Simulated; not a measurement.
## TaGe2As4 monolayer in a perpendicular field

Aim: how the TaGe2As4 monolayer screens a field along its normal, and what the field does to its bands. A positive field points along +c.

Method: plane-wave DFT, PBE-D3(BJ), built-in PAW.

## 1. The starting structure

The cell holds 7 atoms: 4 As, 2 Ge and 1 Ta. Its edges and angles: a = 3.730 Å, b = 3.730 Å, c = 50.223 Å, α = 90.0°, β = 90.0°, γ = 120.0°. Vacuum lies along c.

## 2. Relaxing the slab

The starting cell is a guess, so the in-plane lattice and the atoms are relaxed first, with the slab cut off from its images along the normal.

Contents of input.yaml:

```yaml
crystal:
  lattice:
    - [3.73, 0.0, 0.0]
    - [-1.865, 3.2302747561, 0.0]
    - [0.0, 0.0, 50.223214925]
  atoms:
    - { symbol: As, position: [0.0, 0.0, 0.4041955504] }
    - { symbol: Ge, position: [0.3333333333, 0.6666666667, 0.4213788122] }
    - { symbol: As, position: [0.3333333333, 0.6666666667, 0.4675725894] }
    - { symbol: Ta, position: [0.0, 0.0, 0.5], spin: 1.0 }
    - { symbol: As, position: [0.3333333333, 0.6666666667, 0.5324274106] }
    - { symbol: Ge, position: [0.3333333333, 0.6666666667, 0.5786211878] }
    - { symbol: As, position: [0.0, 0.0, 0.5958044496] }
  periodic: [true, true, false]
magnetization:
  spin_polarized: true
kpoints:
  mp_grid: { grid: [12, 12, 1] }
hamiltonian:
  xc: pbe
  dispersion: d3bj
scf:
  occupations: { method: fermi_dirac, width: 0.05 }
  convergence: { dr2_threshold: 1.0e-09 }
relax:
  f_tol: 0.004
  max_steps: 90
  cell: {}
output:
  write_potential: true
  write_density: true
  volumetric_format: npy
```

Run with:

```
> dft run input.yaml --threads 4 --pin off --max-ram 12288MiB --backend cpu --events-out ev --progress --plain --runs-dir out
```

Numbers of over 12 decimals in the logs are rounded to 6 here.

Output:

```text
Warning: relax.cell: scf.convergence.dr2_threshold = 1e-9 eV is looser than the 1.81784863705e-10 eV advised for a relaxation that steers and ends on the stress (1e-10 eV for each atom of the cell: 7, times the square of relax.cell.stress_2d_tol = 0.05 N/m over 19.6 Å (the atoms' height at the walk's start and 5 Å past either face), 2.548e-2 GPa, over a crystal's default 0.05). What an SCF threshold leaves in a stress goes as its square root, and in the free energy as the threshold itself, and one threshold admits the most on a small cell: [figures from the program's tests cut] Set scf.convergence.dr2_threshold to 1.81784863705e-10 eV or tighter. [rest of the remark cut]
Engine: dft, x86_64-unknown-linux-gnu
Pseudopotentials: kind: paw
Pseudopotential: As, paw, valence charge 15, recommended cutoff 420 eV (normal), As.paw
Pseudopotential: Ge, paw, valence charge 14, recommended cutoff 420 eV (normal), Ge.paw
Pseudopotential: Ta, paw, valence charge 13, recommended cutoff 420 eV (normal), Ta.paw
Functional definition: PBE
  parameter kappa = 0.804
  parameter beta = 0.066725
  exchange = pbe_x(kappa = kappa, mu = beta*pi^2/3)
  correlation = pbe_c(beta = beta)
Crystal: 7 atoms, lattice volume = 605.136 Å³
Basis set: ecut = 420 eV, 11891 PW (Γ), exchange–correlation on 50×50×720 points (8 copies of the dense FFT grid, shifted against one another)
Bands: 62, of which v1, the nominal top of the filled ones, is band 51 counted from 1 (50 counted from 0)
Symmetry: 12 space group operations
Space group: P-6m2 (ITA 187), of the structure as read, at distance tolerance 8.5e-5 Å
Magnetic group: BNS 187.209 (UNI 1439), of the structure as read, at distance tolerance 8.5e-5 Å
k-points: 19 of 144 (time reversal used)
Non-local potential: As, projectors of the file, l = 0: 2, l = 1: 2, l = 2: 3, l = 3: 1
Non-local potential: Ge, projectors of the file, l = 0: 2, l = 1: 2, l = 2: 3, l = 3: 1
Non-local potential: Ta, projectors of the file, l = 0: 3, l = 1: 2, l = 2: 2, l = 3: 1
PAW form: soft (Blöchl's): semilocal exchange-correlation on the pseudo side does not see the compensation charge
PAW one-centre angular grid: As, 590 points (default); XC on 64 Gauss nodes
PAW one-centre angular grid: Ge, 590 points (default); XC on 64 Gauss nodes
PAW one-centre angular grid: Ta, 590 points (default); XC on 64 Gauss nodes
Initial density: superposition of atomic densities (neutral atoms: chi_scale 0, normalization atom)
Starting moments: Σ|m| = 1 μB on 1 of 7 sites
Initial wavefunctions: pseudopotential atomic-orbital guess
Functional: x = pbe(κ = 0.804, μ = 0.219515), c = pbe(β = 0.066725)
SCF iter   1: F=—  HF=-37949.231922 eV  |F-HF|=—  |Δ(HF+E_count)|=         —  Δρ=1.02e-2 (↑1.02e-2 ↓9.65e-3)  dr2=3.60e0  dr2_m=2.88e-2  M=0.588 μB ∫|m|=0.758 μB  β_m=0.30  ethr=3.10e-3  ⟨swp⟩=12.7  Hψ=11965  notcnv=0  defer=9
Mixer restart at iter 1: flushing history
preconditioner: auto → LDOS  [metal: Δε(μ)=0.039 eV  Ē_g=9.085 eV  σ=0.050 eV  W_gap=0.19  n_scr=86 (ndim 8)  ℏωp=8.7 eV  f_vac=0.730  D(μ)=1.73/eV (n_scr^D=10)]
spin=Collinear: LDOS preconditioning applied to the charge; magnetization (m = ρ↑ − ρ↓) channel mixes plain (no charge-response kernel on spin).
SCF iter   2: F=—  HF=-37948.681933 eV  |F-HF|=—  |Δ(HF+E_count)|=   5.50e-1  Δρ=6.77e-3 (↑6.77e-3 ↓6.35e-3)  dr2=1.09e0  dr2_m=1.63e-2  M=0.579 μB ∫|m|=0.729 μB  β_m=0.50  ethr=3.10e-3  ⟨swp⟩=2.8  Hψ=3551  notcnv=0  defer=156
SCF iter   3: F=—  HF=-37948.507378 eV  |F-HF|=—  |Δ(HF+E_count)|=   1.75e-1  Δρ=2.05e-3 (↑2.05e-3 ↓1.77e-3)  dr2=5.72e-2  dr2_m=3.51e-3  M=0.511 μB ∫|m|=0.635 μB  β_m=0.61  ethr=1.08e-3  ⟨swp⟩=3.3  Hψ=3755  notcnv=0  defer=156
SCF iter   4: F=—  HF=-37948.527195 eV  |F-HF|=—  |Δ(HF+E_count)|=         —  Δρ=1.24e-3 (↑1.24e-3 ↓1.07e-3)  dr2=3.89e-3  dr2_m=6.50e-3  M=0.329 μB ∫|m|=0.416 μB  β_m=0.61  ethr=5.67e-5  ⟨swp⟩=4.2  Hψ=5973  notcnv=0  defer=139
SCF iter   5: F=—  HF=-37948.529726 eV  |F-HF|=—  |Δ(HF+E_count)|=   2.53e-3  Δρ=7.07e-4 (↑7.07e-4 ↓7.03e-4)  dr2=2.40e-4  dr2_m=2.67e-3  M=0.271 μB ∫|m|=0.340 μB  β_m=0.81  ethr=3.85e-6  ⟨swp⟩=3.3  Hψ=5035  notcnv=0  defer=139
SCF iter   6: F=—  HF=-37948.533259 eV  |F-HF|=—  |Δ(HF+E_count)|=   3.53e-3  Δρ=3.78e-4 (↑3.67e-4 ↓3.78e-4)  dr2=8.21e-4  dr2_m=6.95e-4  M=0.180 μB ∫|m|=0.220 μB  β_m=0.77  ethr=2.38e-7  ⟨swp⟩=4.1  Hψ=5646  notcnv=0  defer=139
SCF iter   7: F=—  HF=-37948.534147 eV  |F-HF|=—  |Δ(HF+E_count)|=   8.88e-4  Δρ=2.02e-4 (↑1.88e-4 ↓2.02e-4)  dr2=6.61e-5  dr2_m=1.99e-4  M=0.118 μB ∫|m|=0.142 μB  β_m=0.89  ethr=2.38e-7  ⟨swp⟩=3.6  Hψ=5043  notcnv=0  defer=139
SCF iter   8: F=—  HF=-37948.534893 eV  |F-HF|=—  |Δ(HF+E_count)|=   7.46e-4  Δρ=8.05e-5 (↑8.05e-5 ↓6.85e-5)  dr2=2.81e-5  dr2_m=2.87e-5  M=0.048 μB ∫|m|=0.056 μB  β_m=0.88  ethr=6.55e-8  ⟨swp⟩=4.0  Hψ=5938  notcnv=0  defer=139
SCF iter   9: F=—  HF=-37948.534991 eV  |F-HF|=—  |Δ(HF+E_count)|=   9.80e-5  Δρ=3.55e-5 (↑3.55e-5 ↓3.07e-5)  dr2=5.70e-6  dr2_m=5.33e-6  M=0.020 μB ∫|m|=0.023 μB  β_m=0.82  ethr=2.78e-8  ⟨swp⟩=3.8  Hψ=5108  notcnv=0  defer=139
SCF iter  10: F=—  HF=-37948.535013 eV  |F-HF|=—  |Δ(HF+E_count)|=   2.16e-5  Δρ=1.16e-5 (↑1.16e-5 ↓1.07e-5)  dr2=7.96e-7  dr2_m=5.89e-7  M=0.006 μB ∫|m|=0.006 μB  β_m=0.85  ethr=5.64e-9  ⟨swp⟩=4.0  Hψ=5300  notcnv=0  defer=139
SCF iter  11: F=—  HF=-37948.535015 eV  |F-HF|=—  |Δ(HF+E_count)|=   2.39e-6  Δρ=3.61e-6 (↑3.02e-6 ↓3.61e-6)  dr2=2.94e-7  dr2_m=3.79e-8  M=0.001 μB ∫|m|=0.001 μB  β_m=0.76  ethr=7.88e-10  ⟨swp⟩=4.1  Hψ=5442  notcnv=0  defer=139
SCF iter  12: F=—  HF=-37948.535015 eV  |F-HF|=—  |Δ(HF+E_count)|=   4.35e-8  Δρ=1.57e-6 (↑1.57e-6 ↓1.51e-6)  dr2=9.10e-9  dr2_m=1.18e-8  M=-0.001 μB ∫|m|=0.001 μB  β_m=0.80  ethr=2.92e-10  ⟨swp⟩=3.0  Hψ=5085  notcnv=0  defer=139
SCF iter  13: F=—  HF=-37948.535015 eV  |F-HF|=—  |Δ(HF+E_count)|=   8.80e-8  Δρ=5.47e-7 (↑5.47e-7 ↓4.91e-7)  dr2=5.77e-10  dr2_m=1.32e-9  M=-0.000 μB ∫|m|=0.000 μB  β_m=0.90  ethr=9.01e-12  ⟨swp⟩=4.1  Hψ=5445  notcnv=0  defer=139
SCF iter  14: F=—  HF=-37948.535015 eV  |F-HF|=—  |Δ(HF+E_count)|=   1.47e-8  Δρ=6.50e-8 (↑6.50e-8 ↓5.59e-8)  dr2=5.61e-11  dr2_m=1.09e-11  M=0.000 μB ∫|m|=0.000 μB  β_m=0.85  ethr=1.00e-12  ⟨swp⟩=4.3  Hψ=5837  notcnv=0  defer=139
SCF iter  15: F=-37948.535015 eV  HF=-37948.535015 eV  |F-HF|=2.76e-10  |Δ(HF+E_count)|=  6.69e-10  Δρ=1.86e-8 (↑1.86e-8 ↓1.69e-8)  dr2=7.52e-12  dr2_m=7.76e-13  M=0.000 μB ∫|m|=0.000 μB  ethr=1.00e-12  ⟨swp⟩=8.2  Hψ=13790  notcnv=0
[...]
relax step   7: F+E_penalty+E_count = -37949.70935152 eV  Δ(F+E_penalty+E_count) = -8.708e-6 eV  max|allowed force component| = 3.119e-4 eV/Å  Δτ_max = 0.0014 Å  P = -0.001 N/m  Ω = 598.838 Å³  energy of the carried Pulay correction = +3.078e-4 eV  fix = [c, alpha, beta]  reactions: c -0.000 N/m  (5 SCF iters, accepted)
Initial wavefunctions: pseudopotential atomic-orbital guess (no wavefunctions were taken with the density)
iter 1 solved again at ethr=5.72e-7 eV; its pass at ethr=3.10e-3 eV (dr2=5.78e-4 eV) is discarded
SCF iter   1: F=—  HF=-37949.709029 eV  |F-HF|=—  |Δ(HF+E_count)|=         —  Δρ=2.66e-6 (↑2.65e-6 ↓2.66e-6)  dr2=4.63e-8  dr2_m=5.41e-11  M=-0.000 μB ∫|m|=0.000 μB  β_m=0.65  ethr=5.72e-7  ⟨swp⟩=6.9  Hψ=20788  notcnv=0
eigensolver tolerance schedule: the retry pair's looser diagonalisation over-reported the residual by 12486.53 of it (diagonalisation noise at an unbounded share of the residual, at the tolerance the schedule requests for it); recorded, not acted on — ethr = c·dr2/N_el stays at c = 1.0e-1
spin=Collinear: LDOS preconditioning applied to the charge; magnetization (m = ρ↑ − ρ↓) channel mixes plain (no charge-response kernel on spin).
SCF iter   2: F=—  HF=-37949.709062 eV  |F-HF|=—  |Δ(HF+E_count)|=   3.32e-5  Δρ=1.70e-6 (↑1.70e-6 ↓1.70e-6)  dr2=5.00e-8  dr2_m=2.87e-11  M=-0.000 μB ∫|m|=0.000 μB  β_m=0.42  ethr=4.58e-11  ⟨swp⟩=5.9  Hψ=8901  notcnv=0
SCF iter   3: F=—  HF=-37949.709062 eV  |F-HF|=—  |Δ(HF+E_count)|=   1.14e-8  Δρ=9.72e-7 (↑9.72e-7 ↓9.70e-7)  dr2=8.16e-9  dr2_m=3.31e-11  M=-0.000 μB ∫|m|=0.000 μB  β_m=0.67  ethr=4.58e-11  ⟨swp⟩=2.1  Hψ=4238  notcnv=0
SCF iter   4: F=—  HF=-37949.709062 eV  |F-HF|=—  |Δ(HF+E_count)|=   4.95e-9  Δρ=2.24e-7 (↑2.14e-7 ↓2.24e-7)  dr2=2.20e-9  dr2_m=8.13e-12  M=-0.000 μB ∫|m|=0.000 μB  β_m=0.60  ethr=8.08e-12  ⟨swp⟩=3.0  Hψ=4918  notcnv=0
SCF iter   5: F=-37949.709062 eV  HF=-37949.709062 eV  |F-HF|=9.17e-10  |Δ(HF+E_count)|=   1.30e-9  Δρ=9.87e-8 (↑9.56e-8 ↓9.87e-8)  dr2=2.67e-10  dr2_m=6.52e-12  M=-0.000 μB ∫|m|=0.000 μB  ethr=1.00e-12  ⟨swp⟩=15.7  Hψ=17131  notcnv=0
the starting moments were not kept: the SCF closed with an absolute magnetisation of 4.0e-5 μB, where they sum to 1 μB in size (1 site). That is at most 0.1 of that sum. Measured as dr2_m measures the in/out step, that magnetisation stands 1.7e-10 eV from none, at or under the dr2_threshold of 1.0e-9 eV: it is no larger than a step whose dr2_m would equal this threshold.
SCF 8 converged in 5 iterations: F = -37949.709062 eV  dr2 = 2.67e-10
  greatest PAW one-centre occupation: 0.999 electrons in one spin orbital (limit 2), on the As atom at site 2 (counted from 0), in its partial waves of l = 2
relax step   8: F+E_penalty+E_count = -37949.70906169 eV  Δ(F+E_penalty+E_count) = +2.898e-4 eV  max|allowed force component| = 3.198e-4 eV/Å  Δτ_max = 0.0000 Å  P = -0.004 N/m  Ω = 598.838 Å³  fix = [c, alpha, beta]  reactions: c -0.000 N/m  stress off target by 3.88e-3 N/m on what of the cell is left free  SCF on the basis re-selected at this cell (its energy is not comparable with the rows above)  (5 SCF iters)
basis re-selected at this cell: Δ(F+E_penalty+E_count) = +2.898e-4 eV, ΔP = -0.003 N/m vs the last step (what re-selecting the basis moved, of the pressure what is left beyond the Pulay correction that the steps carried, after the strain that the cell walked since its last selection, with what the two solves' SCF thresholds leave and, on support functions, any second-order correction that the steps lacked; it is no m [...]
WARN: The input density's exchange-correlation potential varies sharply where the density is thin. Do not read a vacuum level from v_tot or v_xc, or from such a field of the output density. On a cell that repeats whose density bears no net charge and no dipole along the vacuum's axis use v_es (v_loc + v_h of the components); under efield.dipole_correction with no amplitude use v_es + v_field, which holds any external [...]
SCF converged after 5 iterations
Magnetization: -0.0000 μB (50.5000 up, 50.5000 down)
Absolute magnetization: 0.0000 μB (∫|ρ↑−ρ↓|, with the PAW one-centre terms)
Spin contamination: 0.0000 ħ² per cell (⟨S²⟩ above its minimum at these occupations)
Per-site moments (μB) at R_I (Å): [(-2.9338221757360186e-7, 1.004391), (-5.4426134999654e-7, 1.004391), (5.455228351248975e-7, 1.005178), (-1.7724918267136424e-5, 1.077783), (5.455228353197542e-7, 1.005178), (-5.44261350230541e-7, 1.004391), (-2.9338221779867726e-7, 1.004391)]
Free energy (F): -37949.709062 eV
Harris-Foulkes:  -37949.709062 eV  (|F-HF|=9.17e-10)
Internal energy: -37949.686593 eV  (E = F + TS)
E sigma→0 (E₀):  -37949.697827 eV
Entropy (-TS):   -0.022469 eV (-3.210 meV/atom)
Fermi energy:    -4.906922 eV
--- Per-component energies (eV) ---
  E_band       = -2901.900872
  E_kinetic    = 1001.221929
  E_local      = -664979.107788  (includes V_loc(G=0)·N_el)
  E_nonlocal   = -1830.434185
  E_hartree    = 331683.550191
  E_xc         = -686.327655
  E_vxc        = -650.023061  (∫ρ·V_xc dr)
  E_paw        = -19777.224231  (= ΣΔE_a)
  E_vpaw       = 189.335343  (= ΣTr[D̂ρ^β])
  E_aug_tail   = 0.000694  (compensation charges beyond the density's cutoff)
  E_ewald      = 316640.990940
  E_disp       = -2.356484  (pairwise vdW)
  E_smearing   = -0.022469  (= −TS)
  E_closure    = -0.000000  (closes the sum)
  Σ components = -37949.709062   (vs F -37949.709062, Δ=0.00e0)
--- Forces (eV/Å), atoms counted from 1 ---
  atom   1  As     0.00000000    -0.00000000    -0.00026395
  atom   2  Ge    -0.00000000    -0.00000000     0.00031983
  atom   3  As    -0.00000000    -0.00000000     0.00003281
  atom   4  Ta     0.00000000    -0.00000000     0.00000000
  atom   5  As    -0.00000000    -0.00000000    -0.00003281
  atom   6  Ge    -0.00000000    -0.00000000    -0.00031983
  atom   7  As     0.00000000    -0.00000000     0.00026395
  max |Σ_I F_I| component: 2.60e-16 eV/Å
--- 2D stress c σ (N/m, compression-positive) ---
       -0.003883      -0.000000       0.000000
        0.000000      -0.003883       0.000000
        0.000000       0.000000      -0.000000
  P = ½ c Tr σ = -0.0039 N/m
--- Band table (eV; the first three rows and the last of 38) ---
  k-point 0 ↑: bands = [... 47 lower, -5.2746, -5.1143, -5.1143, -4.5211, -3.1549, -2.9916, -1.8149, -1.8149, ... 7 higher]
  k-point 1 ↑: bands = [... 47 lower, -5.4576, -5.3916, -5.2733, -4.4631, -2.5787, -2.5709, -1.9441, -1.8395, ... 7 higher]
  k-point 2 ↑: bands = [... 47 lower, -5.8493, -5.6443, -5.6324, -4.6015, -2.7780, -2.6917, -2.0410, -1.6504, ... 7 higher]
  k-point 18 ↓: bands = [... 47 lower, -7.3030, -6.5284, -5.7669, -4.1854, -3.8044, -3.4879, -2.6180, -2.6130, ... 7 higher]
  the weakly bound empty levels are not read free of the cell's end (no_gap_told)
--- Relaxed structure (7 steps of the walk, 7 accepted, 1 SCFs on fresh bases) ---
  F+E_penalty+E_count = -37949.70906169 eV   max|allowed force component| = 3.198e-4 eV/Å   (the final SCF, on the basis selected at the relaxed cell)
  cell:  # Å, volume = 598.8382 Å³
    - [3.710540, -1.0802225654235078e-18, 0]
    - [-1.855270, 3.213422, 0]
    - [0, 0, 50.223214925]
  atoms:
    - { symbol: As, position: [1.1953937764567611e-17, -5.1357255561990634e-17, 0.398655] }
    - { symbol: Ge, position: [0.333333, 0.666667, 0.421698] }
    - { symbol: As, position: [0.333333, 0.666667, 0.470217] }
    - { symbol: Ta, position: [1.0573552618554966e-17, -5.1357255561990634e-17, 0.5] }
    - { symbol: As, position: [0.333333, 0.666667, 0.529783] }
    - { symbol: Ge, position: [0.333333, 0.666667, 0.578302] }
    - { symbol: As, position: [9.193167472542375e-18, -5.1357255561990634e-17, 0.601345] }
```

Elapsed: 3.6 min, on 4 threads of Intel Xeon Platinum 8559C (Emerald Rapids), shared host; peak memory 1.9 GiB; 14 min of CPU time.

The steps of the relaxation:

```tsv
step	energy less that of the first step (eV)	largest force component (eV/Å)	volume (Å³)
1	0.0000	2.7966	605.14
2	-1.0909	0.6230	598.94
3	-1.1567	0.2572	589.35
4	-1.1738	0.0593	597.21
5	-1.1743	0.0058	598.57
6	-1.1743	0.0079	598.83
7	-1.1743	0.0003	598.84
8*	-1.1740	0.0003	598.84
```

Relaxation steps marked * repeat the geometry before them on a plane-wave basis chosen anew for their cell, so energy and pressure can jump there.

Forces are held to the 12 operations that the run works with; a distortion that breaks them can't arise in this run.

```tsv
cell as run	before	after	change
a (Å)	3.730	3.711	-0.5 %
b (Å)	3.730	3.711	-0.5 %
```

The atoms that moved most (Å, along periodic axes as changes of fractional coordinates times the final cell, across vacuum about the mean position):

```tsv
atom	dx	dy	dz	length
As1	0.000	0.000	-0.278	0.278
As7	0.000	0.000	0.278	0.278
As5	0.000	0.000	-0.133	0.133
As3	0.000	0.000	0.133	0.133
Ge6	0.000	0.000	-0.016	0.016
Ge2	0.000	0.000	0.016	0.016
```

The relaxed structure:

```cif
data_structure
_symmetry_space_group_name_H-M 'P 1'
_symmetry_Int_Tables_number 1
_cell_length_a 3.7105
_cell_length_b 3.7105
_cell_length_c 50.2232
_cell_angle_alpha 90.000
_cell_angle_beta 90.000
_cell_angle_gamma 120.000
_cell_volume 598.84
loop_
_atom_site_label
_atom_site_type_symbol
_atom_site_fract_x
_atom_site_fract_y
_atom_site_fract_z
_atom_site_occupancy
As1 As 0.00000 0.00000 0.39866 1
Ge2 Ge 0.33333 0.66667 0.42170 1
As3 As 0.33333 0.66667 0.47022 1
Ta4 Ta 0.00000 0.00000 0.50000 1
As5 As 0.33333 0.66667 0.52978 1
Ge6 Ge 0.33333 0.66667 0.57830 1
As7 As 0.00000 0.00000 0.60134 1
```

This step gave:

| Item | Value |
| --- | --- |
| energy at zero smearing | -37949.6978 eV |

The lattice constant a goes from 3.730 to 3.711 Å.

(Continued in part 2 of 3.)

[Logs are printed without paths, hosts, clocks, repeated set-up lines and the standing remarks that a program may print on its own settings, such as how far it seeks lower states.]

[Hosts, paths, dates, database ids (printed as entryN), source tags and the programs' standing remarks are cut or masked in the printed files.]

[Maps of the electrostatic potential energy from the program leave out the sawtooth potential of an applied field or a dipole correction, so their vacuum need not be flat; planar profiles and work functions include it.]
